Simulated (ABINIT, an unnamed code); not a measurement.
## SnH2 (Fm-3m): zone-centre phonons

It takes space group Fm-3m (No. 225, cubic). The conventional cell has a = 5.233 Å, b = 5.233 Å, c = 5.233 Å, α = 90.00°, β = 90.00°, γ = 90.00°. Sn has 8 H at 2.27 Å nearest. Nearest to H lie 4 Sn at 2.27 Å. Farther neighbours are not listed.

```xyz
3
Lattice="-2.6165 0.0000 2.6165 0.0000 2.6165 2.6165 -2.6165 2.6165 0.0000" Properties=species:S:1:pos:R:3 pbc="T T T"
Sn    0.0000    0.0000    0.0000
H    -3.9247    3.9247    3.9247
H    -1.3082    1.3082    1.3082
```

| Quantity | Value |
| --- | --- |
| method | DFT LDA, scalar-relativistic, plane waves, HGH norm-conserving pseudopotentials |
| program | ABINIT 10.8.3 |
| settings of one run | cutoff 43 Ha, 12×12×12 k-mesh, ecutsm 3 Ha, nonlocal form spherical harmonics, methfessel-paxton occupations, smearing width 0.01 Ha, q point (0, 0, 0), tolvrs 1.00e-10 |
| notes | The structure was built from a prototype and need not be the compound’s stable phase. The program’s warnings: Pseudopotential file pspxc: 1, not equal TO input ixc: 7 
. These are harmonic frequencies at zero temperature: anharmonic shifts and linewidths and thermal expansion are left out. The HGH files keep few electrons and have no core correction, which is cheap but rough for Sn. In a metal the frequencies hang on the k mesh and the smearing, most of all near Kohn anomalies. |
| space group after relaxation | Fm-3m |
| volume per atom | 11.9 Å³ |
| highest optical zone-centre mode (no LO-TO term) | 645.1 cm⁻¹ |
| lowest optical zone-centre mode | -318.8 cm⁻¹ |
| imaginary optical modes at the zone centre (no q mesh in this session) | yes |

At the LDA level the optical modes of SnH2 (Fm-3m) at the zone centre run from 319i to 645 cm⁻¹, so the structure is a saddle point, with 3 modes beyond 10i cm⁻¹ there. The base run is for a cell under -0.36 GPa; after a relaxation such a stress comes from settings that changed since (cutoff, k mesh or smearing).

Measured cost of this study's runs, whether or not they are used above (LDA, SnH2, 3 atoms), on shared hosts:

| program | run | k-mesh | cutoff | hardware | runs | wall time |
| --- | --- | --- | --- | --- | --- | --- |
| unnamed code | SCF | 6×6×6 | 1006.8 eV | 2 threads of Intel Xeon at 2.70GHz | 1 | 0.85 s |
| unnamed code | cell relaxation | 10×10×10 | 1006.8 eV | 2 threads of Intel Xeon at 2.70GHz | 2 | 3.6 to 9.1 s each |

Each time is that of one step. Some steps read the files of earlier runs, which need not all be listed here.

[Host names and launcher messages were left out of these logs when they were recorded.]

[Logs are printed without paths, hosts, clocks, repeated set-up lines and the standing remarks that a program may print on its own settings, such as how far it seeks lower states.]

[Hosts, paths, dates, database ids (printed as entryN), source tags and the programs' standing remarks are cut or masked in the printed files.]
